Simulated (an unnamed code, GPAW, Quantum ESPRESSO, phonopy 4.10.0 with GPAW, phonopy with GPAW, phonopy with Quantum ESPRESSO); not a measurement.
# BeHg (Pm-3m): frozen phonons in the unit cell, part 2 of 2

Wanted: relaxed cell and Γ modes of BeHg (Pm-3m), from more than one program.

Quantum ESPRESSO 7.5; DFT LDA, scalar-relativistic, plane waves, JTH PAW pseudopotentials (first level; the others are named where they enter).

So far. Step 5 (Force constants by phonopy, Quantum ESPRESSO LDA (own …): The lowest optical mode at Γ lies at 214 cm⁻¹. Step 6 (Forces on displaced atoms, GPAW LDA dzp): The largest force components lie between 0.034 and 0.036 eV/Å.

The structure was built from a prototype and need not be the compound's stable phase.

## Step 7: From forces to phonons, GPAW LDA dzp

Level of this step: DFT LDA, scalar-relativistic, numerical atomic orbitals (dzp), GPAW PAW setups (phonopy 4.10.0 with GPAW).

The input, phonons.py:

```python
import numpy as np
import phonopy

ph = phonopy.load('phonopy_disp.yaml', produce_fc=False, is_nac=False)
f = np.load('forces.npy')
ph.forces = f - f.mean(axis=1, keepdims=True)
ph.produce_force_constants()
ph.symmetrize_force_constants()
ph.run_qpoints([[0, 0, 0]])
print('THz', np.round(ph.qpoints.frequencies[0], 3))
ph.set_irreps([0, 0, 0], degeneracy_tolerance=0.05)
ph.show_irreps()
```

Started as:

```sh
> python phonons.py
```

What it wrote:

```text
THz [-0.     0.     0.     6.896  6.896  6.896]

-------------------------------
  Irreducible representations
-------------------------------
q-point: [0. 0. 0.]
Point group: m-3m
Point group at q-point: m-3m

Original rotation matrices:

     1         2         3         4         5         6
 --------  --------  --------  --------  --------  --------
  1  0  0  -1  0  0   0 -1  0   0  1  0  -1  0  0   1  0  0
  0  1  0   0 -1  0   1  0  0  -1  0  0   0 -1  0   0  1  0
  0  0  1   0  0 -1   0  0  1   0  0 -1   0  0  1   0  0 -1

     7         8         9        10        11        12
 --------  --------  --------  --------  --------  --------
  0  1  0   0 -1  0   1  0  0  -1  0  0   0 -1  0   0  1  0
 -1  0  0   1  0  0   0 -1  0   0  1  0  -1  0  0   1  0  0
  0  0  1   0  0 -1   0  0 -1   0  0  1   0  0 -1   0  0  1

    13        14        15        16        17        18
 --------  --------  --------  --------  --------  --------
 -1  0  0   1  0  0   0  1  0   0 -1  0   0  0  1   0  0 -1
  0  1  0   0 -1  0   1  0  0  -1  0  0   1  0  0  -1  0  0
  0  0 -1   0  0  1   0  0 -1   0  0  1   0  1  0   0 -1  0

    19        20        21        22        23        24
 --------  --------  --------  --------  --------  --------
  0  0  1   0  0 -1   0  0  1   0  0 -1   0  0  1   0  0 -1
  0 -1  0   0  1  0  -1  0  0   1  0  0   0  1  0   0 -1  0
  1  0  0  -1  0  0   0 -1  0   0  1  0  -1  0  0   1  0  0

    25        26        27        28        29        30
 --------  --------  --------  --------  --------  --------
  0  0 -1   0  0  1   0  0 -1   0  0  1   0  0 -1   0  0  1
  1  0  0  -1  0  0   0 -1  0   0  1  0  -1  0  0   1  0  0
  0 -1  0   0  1  0  -1  0  0   1  0  0   0  1  0   0 -1  0

    31        32        33        34        35        36
 --------  --------  --------  --------  --------  --------
  0  0 -1   0  0  1   0  1  0   0 -1  0   1  0  0  -1  0  0
[...]
37        38        39        40        41        42
 --------  --------  --------  --------  --------  --------
[...]
43        44        45        46        47        48
 --------  --------  --------  --------  --------  --------
[...]
Transformation matrix:

 1.000  0.000  0.000
 0.000  1.000  0.000
 0.000  0.000  1.000

Rotation matrices after transformation matrix:

     E         i        C4        S4       C4^2       sgh
 --------  --------  --------  --------  --------  --------
[...]
C4        S4       C4^2       sgh       C2        sgd
 --------  --------  --------  --------  --------  --------
[...]
C4^2       sgh       C2        sgd       C3        S6
 --------  --------  --------  --------  --------  --------
[...]
C2        sgd       C3        S6        C4        S4
 --------  --------  --------  --------  --------  --------
[...]
C3        S6        C2        sgd       C3        S6
 --------  --------  --------  --------  --------  --------
[...]
C4        S4        C3        S6        C4        S4
 --------  --------  --------  --------  --------  --------
[...]
0  1  0   0 -1  0   0  0  1   0  0 -1   0  0  1   0  0 -1
  1  0  0  -1  0  0   1  0  0  -1  0  0   0 -1  0   0  1  0

    C3        S6        C2        sgd       C3        S6
 --------  --------  --------  --------  --------  --------
  0 -1  0   0  1  0  -1  0  0   1  0  0   0 -1  0   0  1  0
  0  0  1   0  0 -1   0  0  1   0  0 -1   0  0 -1   0  0  1
 -1  0  0   1  0  0   0  1  0   0 -1  0   1  0  0  -1  0  0

    C2        sgd       C3        S6        C4        S4
 --------  --------  --------  --------  --------  --------
 -1  0  0   1  0  0   0  1  0   0 -1  0   1  0  0  -1  0  0
  0  0 -1   0  0  1   0  0 -1   0  0  1   0  0 -1   0  0  1
  0 -1  0   0  1  0  -1  0  0   1  0  0   0  1  0   0 -1  0

Character table:

  1 (  -0.000): T1u
    ( 3,   0.0) ( 3, 180.0) ( 1,   0.0) ( 1, 180.0) ( 1, 180.0) ( 1,   0.0)
    ( 1,   0.0) ( 1, 180.0) ( 1, 180.0) ( 1,   0.0) ( 1, 180.0) ( 1,   0.0)
    ( 1, 180.0) ( 1,   0.0) ( 1, 180.0) ( 1,   0.0) ( 0,   0.0) ( 0,   0.0)
    ( 1, 180.0) ( 1,   0.0) ( 0,   0.0) ( 0,   0.0) ( 1,   0.0) ( 1, 180.0)
    ( 0,   0.0) ( 0,   0.0) ( 1, 180.0) ( 1,   0.0) ( 0,   0.0) ( 0,   0.0)
    ( 1,   0.0) ( 1, 180.0) ( 0,   0.0) ( 0,   0.0) ( 1,   0.0) ( 1, 180.0)
    ( 0,   0.0) ( 0,   0.0) ( 1, 180.0) ( 1,   0.0) ( 0,   0.0) ( 0,   0.0)
    ( 1, 180.0) ( 1,   0.0) ( 0,   0.0) ( 0,   0.0) ( 1,   0.0) ( 1, 180.0)

  4 (   6.896): T1u
    ( 3,   0.0) ( 3, 180.0) ( 1,   0.0) ( 1, 180.0) ( 1, 180.0) ( 1,   0.0)
    ( 1,   0.0) ( 1, 180.0) ( 1, 180.0) ( 1,   0.0) ( 1, 180.0) ( 1,   0.0)
    ( 1, 180.0) ( 1,   0.0) ( 1, 180.0) ( 1,   0.0) ( 0,   0.0) ( 0,   0.0)
    ( 1, 180.0) ( 1,   0.0) ( 0,   0.0) ( 0,   0.0) ( 1,   0.0) ( 1, 180.0)
    ( 0,   0.0) ( 0,   0.0) ( 1, 180.0) ( 1,   0.0) ( 0,   0.0) ( 0,   0.0)
    ( 1,   0.0) ( 1, 180.0) ( 0,   0.0) ( 0,   0.0) ( 1,   0.0) ( 1, 180.0)
    ( 0,   0.0) ( 0,   0.0) ( 1, 180.0) ( 1,   0.0) ( 0,   0.0) ( 0,   0.0)
    ( 1, 180.0) ( 1,   0.0) ( 0,   0.0) ( 0,   0.0) ( 1,   0.0) ( 1, 180.0)
```

Worked out from the results:

| Quantity | Value |
| --- | --- |
| highest optical zone-centre mode (no LO-TO term) | 230.0 cm⁻¹ |
| lowest optical zone-centre mode | 230.0 cm⁻¹ |

No LO-TO term; unit eigenvectors of the mass-weighted matrix. The modes at Γ (shares of kinetic energy by element, %):

```csv
mode,frequency (cm⁻¹),symmetry,Be %,Hg %
1,0.0,T1u,4,96
2,0.0,T1u,4,96
3,0.0,T1u,4,96
4,230.0,T1u,96,4
5,230.0,T1u,96,4
6,230.0,T1u,96,4
```

The highest optical mode goes from 214 cm⁻¹ in the first level to 230 cm⁻¹ in the same cell.

## Step 8: The two compared: Quantum ESPRESSO LDA JTH PAW 50 (own cell) and GPAW LDA dzp

Both runs label their modes, so like is set beside like.

Numbers from this step:

```
root-mean-square difference : 16.28 cm⁻¹
largest difference          : 16.28 cm⁻¹
```

Optical modes, paired by symmetry label. Frequencies side by side, by row:

```csv
q (reciprocal lattice),mode,Quantum ESPRESSO LDA JTH PAW 50 (own cell) (cm⁻¹),GPAW LDA dzp (cm⁻¹)
0 0 0,4,213.7,230
0 0 0,5,213.7,230
0 0 0,6,213.7,230
```

The largest difference on the solved modes is 16.3 cm⁻¹, 7.6 % of the first level's highest frequency, on a mode that goes from 214 to 230 cm⁻¹.

## Step 9: All levels side by side

Results are set side by side.

Optical modes at the zone centre, no LO-TO term. Levels:

```csv
level,volume (Å³/atom),highest (cm⁻¹),median (cm⁻¹),lowest optical (cm⁻¹),imaginary modes
Quantum ESPRESSO LDA JTH PAW 50 (own cell),14.21,213.7,213.7,213.7,0
GPAW LDA dzp,14.21,230,230,230,0
```

The highest mode spans 213.7 to 230.0 cm⁻¹ over the rows.

## Step 10: What came out

```
space group after relaxation                                                : Pm-3m
highest and lowest optical mode, Quantum ESPRESSO LDA JTH PAW 50 (own cell) : 214 and 214 cm⁻¹
highest and lowest optical mode, GPAW LDA dzp                               : 230 and 230 cm⁻¹
highest optical zone-centre mode (no LO-TO term) (first level)              : 213.7 cm⁻¹
```

In words: With Quantum ESPRESSO LDA the optical modes of BeHg at the zone centre lie at 214 cm⁻¹, so it is stable at Γ. In the first level's cell, GPAW LDA dzp misses Quantum ESPRESSO LDA JTH PAW 50 by 7.6 % of its highest frequency (root mean square). No row of the table has an imaginary mode at the zone centre; other wavevectors were not solved. These are harmonic frequencies at zero temperature: anharmonic shifts and linewidths and thermal expansion are left out. Spin-orbit coupling is left out, which can matter for the heavy elements here. In a metal the frequencies hang on the k mesh and the smearing, most of all near Kohn anomalies. The unnamed code's run uses PAW files made for PBE under another functional. The structure is a hypothetical one, built on a prototype. The electrons are smeared by 0.1 eV in the forces, which acts like an electron temperature; in a metal or semimetal, modes can move by several per cent with it and with the k mesh.

Wall times in the study that this comes from, which may hold more runs than are used here (LDA, BeHg, 2 atoms), on shared hosts:

| program | run | k-mesh | cutoff | basis | supercell | hardware | wall time |
| --- | --- | --- | --- | --- | --- | --- | --- |
| unnamed code | SCF | 6×6×6 | 420 eV | – | – | 4 threads of Arm Neoverse V1 | 0.48 s |

[Host names and launcher messages were left out of these logs when they were recorded.]

[Logs are printed without paths, hosts, clocks, repeated set-up lines and the standing remarks that a program may print on its own settings, such as how far it seeks lower states.]

[Hosts, paths, dates, database ids (printed as entryN), source tags and the programs' standing remarks are cut or masked in the printed files.]
